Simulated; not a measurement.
# 1T-CaF2 monolayer in a perpendicular field, part 2 of 4

Aim: how the 1T-CaF2 monolayer screens a field along its normal, and what the field does to its bands. A positive field points along +c.

Plane-wave DFT, LDA, built-in PAW (the session's first sound run).

So far. Step 2 (Relaxation): The lattice constant a goes from 3.580 to 3.509 Å.

### Step 3. Atoms held, field 0

A sawtooth potential applies the field, turning back in the middle of the vacuum. With the dipole correction the typed value is the field outside the slab. The induced dipole is small, so the SCF threshold is tight.

The cell differs from the one that the last finished run ended in (c 34.638 → 19.851 Å).

The input, input.yaml:

```yaml
crystal:
  lattice:
    - [3.5091688794, 0.0, 0.0]
    - [-1.7545844397, 3.0390293957, 0.0]
    - [0.0, 0.0, 19.8511204625]
  atoms:
    - { symbol: F, position: [0.6666666667, 0.3333333333, 0.4533749124] }
    - { symbol: Ca, position: [0.0, 0.0, 0.5] }
    - { symbol: F, position: [0.3333333333, 0.6666666667, 0.5466250876] }
kpoints:
  mp_grid: { grid: [18, 18, 1] }
  band_path:
    path: [[0, 0, 0], [0.5, 0, 0], [0.33333333, 0.33333333, 0], [0, 0, 0]]
    npoints: 16
hamiltonian:
  xc: lda
scf:
  occupations: { method: fermi_dirac, width: 0.05 }
  convergence: { dr2_threshold: 1.0e-10 }
efield:
  axis: 3
  dipole_correction: true
  ramp_position: 0.97
  ramp_width: 0.06
  amplitude: 0
output:
  dos: { projected: true, e_range: [-6, 5] }
  bader: true
  write_potential: true
  write_density: true
  volumetric_format: npy
  elf: true
```

Command:

```console
> dft run input.yaml --threads 2 --pin off --max-ram 3072MiB --backend cpu --events-out ev --progress --plain --runs-dir out
```

Numbers of over 12 decimals in the logs are rounded to 6 here.

Log:

```text
[...]
Crystal: 3 atoms, lattice volume = 211.702 Å³
Basis set: ecut = 420 eV, 4141 PW (Γ)
Bands: 16, of which v1, the nominal top of the filled ones, is band 12 counted from 1 (11 counted from 0)
Symmetry: 6 space group operations
k-points: 37 of 324 (time reversal used)
[...]
SCF iter   1: F=—  HF=-3365.999641 eV  |F-HF|=—  |Δ(HF+E_count)|=         —  Δρ=7.08e-3  dr2=7.51e-2  ethr=1.77e-3  p=0.000 e·Å  D=5.84e-14 V/Å  ΔV_dip=-0.00 eV  dr2_dipole=3.14e-9  V_vac-E_F(+/−)=5.03/5.03 eV  ⟨swp⟩=10.2  Hψ=4834  notcnv=0
efield: sawtooth ramp at fractional position 0.9700 (set: `efield.ramp_position`, or a place that a band, a saddle search or an elastic batch's reference lends), width 0.0600; the density the first Hamiltonian is built on has a dipole p = 0.000 e·Å; the dipole correction subtracts the counter field D = 5.84e-14 V/Å, which shifts the + side's vacuum level by -0.00 eV against the − side's; the planar-averaged density in the ramp window peaks in size at 1.7e-6 e/Å³
[...]
SCF iter   2: F=—  HF=-3365.979640 eV  |F-HF|=—  |Δ(HF+E_count)|=   2.00e-2  Δρ=3.63e-3  dr2=1.34e-2  ethr=3.13e-4  p=-0.000 e·Å  D=-3.66e-5 V/Å  ΔV_dip=0.00 eV  dr2_dipole=6.37e-9  V_vac-E_F(+/−)=5.39/5.39 eV  ⟨swp⟩=2.1  Hψ=1443  notcnv=0
[...]
SCF iter   9: F=-3365.975889 eV  HF=-3365.975889 eV  |F-HF|=2.73e-12  |Δ(HF+E_count)|=   1.48e-9  Δρ=2.03e-7  dr2=6.70e-11  ethr=1.00e-12  p=0.000 e·Å  D=8.28e-7 V/Å  ΔV_dip=-0.00 eV  dr2_dipole=3.33e-12  V_vac-E_F(+/−)=5.43/5.43 eV  ⟨swp⟩=7.4  Hψ=2299  notcnv=0
SCF 1 converged in 9 iterations: F = -3365.975889 eV  dr2 = 6.70e-11
[...]
NSCF: frozen V_eff on 49 k-points
efield: sawtooth ramp at fractional position 0.9700 (kept from the solve that this one continues, or follows in the run), width 0.0600; the density the first Hamiltonian is built on has a dipole p = 0.000 e·Å; the dipole correction subtracts the counter field D = 8.28e-7 V/Å, which shifts the + side's vacuum level by -0.00 eV against the − side's; the planar-averaged density in the ramp window peaks in size at 1.4e-7 e/Å³
[...]
SCF converged after 9 iterations
Free energy (F): -3365.975889 eV
[...]
Internal energy: -3365.975889 eV  (E = F + TS)
E sigma→0 (E₀):  -3365.975889 eV
Fermi energy:    -3.180962 eV
Dipole field:    D = -0.000002 V/Å  (p = -0.000002 e·Å, saw-weighted, corrected)
Work function:   Φ+ = 5.4339 eV   Φ− = 5.4337 eV
Levels:          The Fermi level and band energies are counted from a zero that moves with the ramp; work functions are not
[...]
--- Band table (eV; the first three rows and the last of 37) ---
  k-point 0: bands = [... 8 lower, -8.2532, -7.1828, -7.0833, -7.0833, 0.3926, 1.5544, 2.2594, 2.7396]
  k-point 1: bands = [... 8 lower, -8.2460, -7.1676, -7.1133, -7.0941, 0.4581, 1.5869, 2.3100, 2.6909]
  k-point 2: bands = [... 8 lower, -8.2295, -7.2076, -7.1257, -7.1120, 0.6450, 1.6805, 2.4610, 2.5964]
  k-point 36: bands = [... 8 lower, -8.1035, -7.2505, -7.2505, -7.2180, 2.3067, 2.5708, 2.5708, 4.4291]
--- Bader charges: 3 sites ---
  site symbol  charge [e]  shift [e]
     0      F     -0.8079     0.0005
     1     Ca      1.6157     0.0010
     2      F     -0.8079     0.0005
  estimated error of the sums over rays = 2.4e-4 e
```

Elapsed: 19 s, on 2 threads of Arm Neoverse V1, shared host; peak memory 0.48 GiB; 37 s of CPU time.

The column dr2 measures how far the density is from self-consistency, as an energy; F and HF (Harris–Foulkes) agree once it is small.

Numbers from this step:

```yaml
gap_on_the_k_mesh: 7.332 eV
dipole_along_the_normal: -1.82e-6 e·Å
gap_along_the_path: 7.329 eV
smallest_direct_gap_along_the_path: 7.476 eV
ionisation_energy_upper_face: 9.189 eV
electron_affinity_upper_face: 1.860 eV
gap_the_smaller_of_path_and_mesh: 7.329 eV
```

Running mean over a fixed 2.8 Å (it still follows the layers) of the planar mean; the ramp of the sawtooth is left out. Table of electron's electrostatic potential energy less the Fermi level by z:

| z (Å) | electron's electrostatic potential energy less the Fermi level (eV) |
| --- | --- |
| 3.0 | 5.43 |
| 3.5 | 5.43 |
| 4.0 | 5.43 |
| 4.5 | 5.43 |
| 5.0 | 5.43 |
| 5.5 | 5.43 |
| 6.0 | 5.43 |
| 6.5 | 5.40 |
| 7.0 | 5.24 |
| 7.5 | 4.21 |
| 8.0 | 2.23 |
| 8.5 | -0.275 |
| 9.0 | -2.81 |
| 9.5 | -4.81 |
| 10.0 | -5.59 |
| 10.5 | -4.30 |
| 11.0 | -2.10 |
| 11.5 | 0.515 |
| 12.0 | 2.89 |
| 12.5 | 4.65 |
| 13.0 | 5.33 |
| 13.5 | 5.42 |
| 14.0 | 5.43 |
| 14.5 | 5.43 |
| 15.0 | 5.43 |
| 15.5 | 5.43 |
| 16.0 | 5.43 |
| 16.5 | 5.43 |

The density of states has structure finer than the step of the table below, so its rows give means over 0.25 eV, whole bins alone (the curve runs from -6 to 5 eV). Peaks (eV: height): -5.200: 14.5, -5.040: 19.1, -4.920: 18.4, -4.180: 17.9, -4.070: 14.2, -3.990: 8.09, -3.770: 15.6.

Table of density of states by energy, zero at the Fermi level of the run, which the smearing sets inside the gap; means over each step:

| energy (eV) | density of states (states/eV a cell) |
| --- | --- |
| -5.75 | 0 |
| -5.50 | 1.94 |
| -5.25 | 7.17 |
| -5.00 | 9.08 |
| -4.75 | 6.36 |
| -4.50 | 1.49 |
| -4.25 | 9.08 |
| -4.00 | 8.49 |
| -3.75 | 5.54 |
| -3.50 | 0 |
| -3.25 | 0 |
| -3.00 | 0 |
| -2.75 | 0 |
| -2.50 | 0 |
| -2.25 | 0 |
| -2.00 | 0 |
| -1.75 | 0 |
| -1.50 | 0 |
| -1.25 | 0 |
| -1.00 | 0 |
| -0.75 | 0 |
| -0.50 | 0 |
| -0.25 | 0 |
| 0.00 | 0 |
| 0.25 | 0 |
| 0.50 | 0 |
| 0.75 | 0 |
| 1.00 | 0 |
| 1.25 | 0 |
| 1.50 | 0 |
| 1.75 | 0 |
| 2.00 | 0 |
| 2.25 | 0 |
| 2.50 | 0 |
| 2.75 | 0 |
| 3.00 | 0 |
| 3.25 | 0 |
| 3.50 | 0.0454 |
| 3.75 | 0.359 |
| 4.00 | 0.404 |
| 4.25 | 0.454 |
| 4.50 | 0.521 |
| 4.75 | 1.01 |

Projected DOS per atom over height of the atomic layer and energy from the Fermi level. Layers: F Ca F from below.

Ten even steps from '0' (0.00 states/eV) to '9' (3.67 states/eV), each cell a mean:
```
000
000
000
000
000
000
000
000
000
000
000
000
000
000
000
000
000
606
909
707
707
000
```
Columns: height of the atomic layer (Å) from 9 to 10.9; rows upwards: energy from the Fermi level (eV) from -5.96 to 4.93.

The electronic bands at the labelled points (eV, zero at the Fermi level of the run, which the smearing sets inside the gap):

| point | band 9 | band 10 | band 11 | band 12 | band 13 | band 14 | band 15 | band 16 |
| --- | --- | --- | --- | --- | --- | --- | --- | --- |
| Γ | -5.07 | -4.00 | -3.90 | -3.90 | 3.57 | 4.74 | 5.44 | 5.92 |
| halfway | -4.99 | -4.22 | -4.09 | -3.80 | 4.63 | 5.15 | 5.81 | 6.39 |
| M | -4.61 | -4.37 | -4.04 | -3.90 | 5.08 | 5.49 | 6.92 | 7.16 |
| halfway | -4.61 | -4.35 | -4.02 | -3.93 | 5.29 | 5.49 | 6.35 | 7.33 |
| K | -4.92 | -4.07 | -4.07 | -4.04 | 5.49 | 5.75 | 5.75 | 7.61 |
| halfway | -4.95 | -4.23 | -4.17 | -3.76 | 4.87 | 5.22 | 6.05 | 6.25 |
| Γ | -5.07 | -4.00 | -3.90 | -3.90 | 3.57 | 4.74 | 5.44 | 5.92 |

The electronic bands as a text plot (rows in eV, shown from -5.6 to 5.8 only):

```
    5.5 |++++++++++     +++++++++++++++++++++++++++    ++++++++++
    5.0 |   +++++++++++++++++++++++              ++++++++++++
    4.6 |+++     +++                                  +++    ++++
    4.1 |    ++++                                        +++
    3.6 |++++                                               +++++
    3.2 |
    2.7 |
    2.2 |
    1.7 |
    1.3 |
    0.8 |
    0.3 |
   -0.1 |
   -0.6 |
   -1.1 |
   -1.6 |
   -2.0 |
   -2.5 |
   -3.0 |
   -3.4 |
   -3.9 |********************************************************
   -4.4 |       ***********************      ************
   -4.9 |********************************************************
   -5.3 |********************************************************
         Γ                   M           K                      Γ
```

Electrostatic potential energy in the ca plane at fractional y = 0.000, with atoms of Ca within 0.2 Å of it. With pseudopotentials it is smooth inside the atoms' cores, unlike the true potential.

Ten even steps from '0' (-32 eV) to '9' (2 eV), each cell a mean:
```
99999999999999999999740000589999999999999999
99999999999999999999873113789999999999999999
99999999999999999999987667899999999999999999
99999999999999999999999889999999999999999999
99999999999999999999999999999999999999999999
99999999999999999999998888999999999999999999
99999999999999999999876446899999999999999999
99999999999999999999850001689999999999999999
99999999999999999998730000489999999999999999
```
Columns run along c (16.0 Å, from fractional 0.07 to 0.88 of the cell; values clipped at the 3rd and 97th percentile), rows up along a (3.5 Å). Atoms in or near the plane, at fractional coordinates: Ca at (0.50, 0.00).

Valence density in the ca plane at fractional y = 0.000, with atoms of Ca within 0.2 Å of it. It is the smooth field of the valence electrons, not physical close to the nuclei.

Values in e/Å³, 5 rows by 16 columns, each cell a mean:
```
0.0 0.0 0.0 0.0 0.0 0.0 0.0 0.2 3.2 1.0 0.0 0.0 0.0 0.0 0.0 0.0
0.0 0.0 0.0 0.0 0.0 0.0 0.0 0.1 0.3 0.2 0.0 0.0 0.0 0.0 0.0 0.0
0.0 0.0 0.0 0.0 0.0 0.0 0.0 0.2 0.1 0.2 0.1 0.0 0.0 0.0 0.0 0.0
0.0 0.0 0.0 0.0 0.0 0.0 0.0 0.1 0.6 0.2 0.0 0.0 0.0 0.0 0.0 0.0
0.0 0.0 0.0 0.0 0.0 0.0 0.0 0.2 4.4 1.4 0.0 0.0 0.0 0.0 0.0 0.0
```
Columns run along c (16.0 Å, from fractional 0.07 to 0.88 of the cell), rows up along a (3.5 Å). Atoms in or near the plane, at fractional coordinates: Ca at (0.50, 0.00).

ELF in the ca plane at fractional y = 0.000, with atoms of Ca within 0.2 Å of it. It is the smooth field of the valence electrons, not physical close to the nuclei.

Ten even steps from '0' (0.00) to '9' (0.85), each cell a mean:
```
00000000000000000000179999600000000000000000
00000000000000000000027996100000000000000000
00000000000000000011110110121000000000000000
00000000000000000024542002553100000000000000
00000000000000000024553003554200000000000000
00000000000000000013321001332100000000000000
00000000000000000000003552000000000000000000
00000000000000000000049998400000000000000000
00000000000000000000189999710000000000000000
```
Columns run along c (16.0 Å, from fractional 0.07 to 0.88 of the cell), rows up along a (3.5 Å). Atoms in or near the plane, at fractional coordinates: Ca at (0.50, 0.00).

The gap is 7.33 eV, with the valence edge 9.19 eV and the conduction edge 1.86 eV under the upper vacuum level.

### Step 4. Atoms held, field 0.05 V/Å

Edit input.yaml of step 3 so:

```diff
@@ -24,6 +24,4 @@
   ramp_width: 0.06
-  amplitude: 0
+  amplitude: 0.05
 output:
-  dos: { projected: true, e_range: [-6, 5] }
-  bader: true
   write_potential: true
@@ -31,2 +29 @@
   volumetric_format: npy
-  elf: true
```

Log:

```text
[...]
Crystal: 3 atoms, lattice volume = 211.702 Å³
Basis set: ecut = 420 eV, 4141 PW (Γ)
Bands: 16, of which v1, the nominal top of the filled ones, is band 12 counted from 1 (11 counted from 0)
Symmetry: 6 space group operations
k-points: 37 of 324 (time reversal used)
[...]
--- Band table (eV; the first three rows and the last of 37) ---
  k-point 0: bands = [... 8 lower, -8.2536, -7.1825, -7.0831, -7.0831, 0.3884, 1.5472, 2.1929, 2.7396]
  k-point 1: bands = [... 8 lower, -8.2465, -7.1673, -7.1131, -7.0940, 0.4537, 1.5806, 2.2412, 2.6949]
  k-point 2: bands = [... 8 lower, -8.2299, -7.2074, -7.1255, -7.1117, 0.6403, 1.6764, 2.3816, 2.6098]
  k-point 36: bands = [... 8 lower, -8.0940, -7.2616, -7.2390, -7.2178, 2.3064, 2.5632, 2.5781, 4.4240]
[key lines of the parts left out:]
SCF converged after 11 iterations
Free energy (F): -3365.976044 eV
Fermi energy:    -3.182972 eV
Dipole field:    D = 0.005285 V/Å  (p = 0.006183 e·Å, saw-weighted, corrected)
```

It took 12 s on 2 threads; peak memory 0.44 GiB.

The dipole is 0.00618 e·Å, and the gap 7.324 eV.

### Step 5. Single point, field -0.05 V/Å

Edit input.yaml of step 4 so:

```diff
@@ -24,3 +24,3 @@
   ramp_width: 0.06
-  amplitude: 0.05
+  amplitude: -0.05
 output:
```

Log:

```text
[...]
Crystal: 3 atoms, lattice volume = 211.702 Å³
Basis set: ecut = 420 eV, 4141 PW (Γ)
Bands: 16, of which v1, the nominal top of the filled ones, is band 12 counted from 1 (11 counted from 0)
Symmetry: 6 space group operations
k-points: 37 of 324 (time reversal used)
[...]
--- Band table (eV; the first three rows and the last of 37) ---
  k-point 0: bands = [... 8 lower, -8.2536, -7.1825, -7.0831, -7.0831, 0.3884, 1.5472, 2.1929, 2.7396]
  k-point 1: bands = [... 8 lower, -8.2465, -7.1673, -7.1131, -7.0940, 0.4537, 1.5806, 2.2412, 2.6949]
  k-point 2: bands = [... 8 lower, -8.2299, -7.2074, -7.1255, -7.1117, 0.6403, 1.6765, 2.3816, 2.6098]
  k-point 36: bands = [... 8 lower, -8.0940, -7.2616, -7.2390, -7.2178, 2.3064, 2.5632, 2.5781, 4.4240]
[key lines of the parts left out:]
SCF converged after 11 iterations
Free energy (F): -3365.976044 eV
Fermi energy:    -3.182972 eV
Dipole field:    D = -0.005285 V/Å  (p = -0.006183 e·Å, saw-weighted, corrected)
```

Wall time 12 s (2 threads); peak memory 0.44 GiB; 24 s of CPU time.

The dipole is -0.00618 e·Å, and the gap 7.324 eV.

### Step 6. Atoms held, field 0.1 V/Å

Edit input.yaml of step 5 so:

```diff
@@ -24,3 +24,3 @@
   ramp_width: 0.06
-  amplitude: -0.05
+  amplitude: 0.1
 output:
```

Log:

```text
[...]
Crystal: 3 atoms, lattice volume = 211.702 Å³
Basis set: ecut = 420 eV, 4141 PW (Γ)
Bands: 16, of which v1, the nominal top of the filled ones, is band 12 counted from 1 (11 counted from 0)
Symmetry: 6 space group operations
k-points: 37 of 324 (time reversal used)
[...]
--- Band table (eV; the first three rows and the last of 37) ---
  k-point 0: bands = [... 8 lower, -8.2550, -7.1816, -7.0827, -7.0827, 0.3757, 1.5218, 2.0558, 2.7394]
  k-point 1: bands = [... 8 lower, -8.2478, -7.1665, -7.1126, -7.0935, 0.4406, 1.5579, 2.1002, 2.6989]
  k-point 2: bands = [... 8 lower, -8.2312, -7.2068, -7.1250, -7.1109, 0.6262, 1.6614, 2.2295, 2.6193]
  k-point 36: bands = [... 8 lower, -8.0853, -7.2721, -7.2271, -7.2170, 2.3055, 2.5554, 2.5852, 4.4187]
[key lines of the parts left out:]
SCF converged after 11 iterations
Free energy (F): -3365.976508 eV
Fermi energy:    -3.188997 eV
Dipole field:    D = 0.010570 V/Å  (p = 0.012366 e·Å, saw-weighted, corrected)
```

Wall time 12 s (2 threads); peak memory 0.44 GiB; 24 s of CPU time.

The dipole is 0.0124 e·Å, and the gap 7.311 eV.

### Step 7. Single point, field 0.2 V/Å

Edit input.yaml of step 6 so:

```diff
@@ -24,3 +24,3 @@
   ramp_width: 0.06
-  amplitude: 0.1
+  amplitude: 0.2
 output:
```

Log:

```text
[...]
Crystal: 3 atoms, lattice volume = 211.702 Å³
Basis set: ecut = 420 eV, 4141 PW (Γ)
Bands: 16, of which v1, the nominal top of the filled ones, is band 12 counted from 1 (11 counted from 0)
Symmetry: 6 space group operations
k-points: 37 of 324 (time reversal used)
[...]
--- Band table (eV; the first three rows and the last of 37) ---
  k-point 0: bands = [... 8 lower, -8.2605, -7.1780, -7.0807, -7.0807, 0.3236, 1.3354, 1.7804, 2.7387]
  k-point 1: bands = [... 8 lower, -8.2532, -7.1630, -7.1105, -7.0915, 0.3871, 1.3832, 1.8154, 2.6950]
  k-point 2: bands = [... 8 lower, -8.2363, -7.2044, -7.1228, -7.1076, 0.5686, 1.5236, 1.9163, 2.6102]
  k-point 36: bands = [... 8 lower, -8.0703, -7.2916, -7.2139, -7.2023, 2.3018, 2.5390, 2.5987, 4.4069]
[key lines of the parts left out:]
SCF converged after 11 iterations
Free energy (F): -3365.978363 eV
Fermi energy:    -3.213780 eV
Dipole field:    D = 0.021144 V/Å  (p = 0.024737 e·Å, saw-weighted, corrected)
```

Wall time 12 s (2 threads); peak memory 0.44 GiB; 24 s of CPU time.

The dipole is 0.0247 e·Å, and the gap 7.255 eV.

### Step 8. Single point, field 0.3 V/Å

Edit input.yaml of step 7 so:

```diff
@@ -24,4 +24,6 @@
   ramp_width: 0.06
-  amplitude: 0.2
+  amplitude: 0.3
 output:
+  dos: { projected: true, e_range: [-6, 5] }
+  bader: true
   write_potential: true
@@ -29 +31,2 @@
   volumetric_format: npy
+  elf: true
```

Log:

```text
[...]
Crystal: 3 atoms, lattice volume = 211.702 Å³
Basis set: ecut = 420 eV, 4141 PW (Γ)
Bands: 16, of which v1, the nominal top of the filled ones, is band 12 counted from 1 (11 counted from 0)
Symmetry: 6 space group operations
k-points: 37 of 324 (time reversal used)
[...]
k-point 2: bands = [... 8 lower, -8.2449, -7.2005, -7.1192, -7.1022, 0.4635, 1.1368, 1.8100, 2.5739]
  k-point 36: bands = [... 8 lower, -8.0590, -7.3086, -7.2089, -7.1764, 2.2957, 2.5214, 2.6113, 4.3935]
--- Bader charges: 3 sites ---
  site symbol  charge [e]  shift [e]
     0      F     -0.8122     0.0005
     1     Ca      1.6157     0.0010
     2      F     -0.8035     0.0005
  estimated error of the sums over rays = 2.9e-4 e
[key lines of the parts left out:]
SCF converged after 11 iterations
Free energy (F): -3365.981455 eV
Fermi energy:    -3.259584 eV
Dipole field:    D = 0.031722 V/Å  (p = 0.037113 e·Å, saw-weighted, corrected)
```

Wall time 21 s (2 threads); peak memory 0.45 GiB; 41 s of CPU time.

The dipole is 0.0371 e·Å, and the gap 7.154 eV.

[end of part 2 of 4]

[Logs are printed without paths, hosts, clocks, repeated set-up lines and the standing remarks that a program may print on its own settings, such as how far it seeks lower states.]

[Hosts, paths, dates, database ids (printed as entryN), source tags and the programs' standing remarks are cut or masked in the printed files.]

[Maps of the electrostatic potential energy from the program leave out the sawtooth potential of an applied field or a dipole correction, so their vacuum need not be flat; planar profiles and work functions include it.]
